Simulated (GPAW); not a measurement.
Entries from a set of simulations; values are calculated unless marked as measured.

```
1T-CaBr2 monolayer in an electric field
1.0
     4.29812    0.00000    0.00000
    -2.14906    3.72228    0.00000
     0.00000    0.00000   19.12320
Br Ca
2 1
Direct
  0.66667 0.33333 0.41834
  0.33333 0.66667 0.58166
  0.00000 0.00000 0.50000
# method: GPAW, PAW setups; slab in vacuum (and 2 further levels or steps)
# program: GPAW 26.7.0
# settings of one run: mode pw, cutoff 400 eV, PBE, k mesh (9, 9), fermi-dirac smearing, smearing width 0.05 eV, nbands 160, dipole on, probe 5.8 Å, vac 8 Å
# cost: 10 runs, 8.2 min in all on 1 thread of Intel Xeon Platinum 8488C (Sapphire Rapids), shared host (the runs of this entry)
# notes: The layer’s cell and atoms come from the relaxation; spin-orbit coupling and temperature are left out.
# work function, upper and lower face (Fermi level placed in the gap by the smearing): 5.055 and 5.060 eV
# ionisation energy from the upper face (highest filled level on the mesh): 7.61 eV
# electron affinity from the upper face (lowest empty Kohn-Sham level on the mesh): 2.57 eV
# dipole along the normal: 4.2e-4 e Å
# induced dipole per field: 0.372 e Å per V/Å
# out-of-plane polarisability per area, α/(ε0 A): 4.21 Å
```

[Logs are printed without paths, hosts, clocks, repeated set-up lines and the standing remarks that a program may print on its own settings, such as how far it seeks lower states.]

[Hosts, paths, dates, database ids (printed as entryN), source tags and the programs' standing remarks are cut or masked in the printed files.]
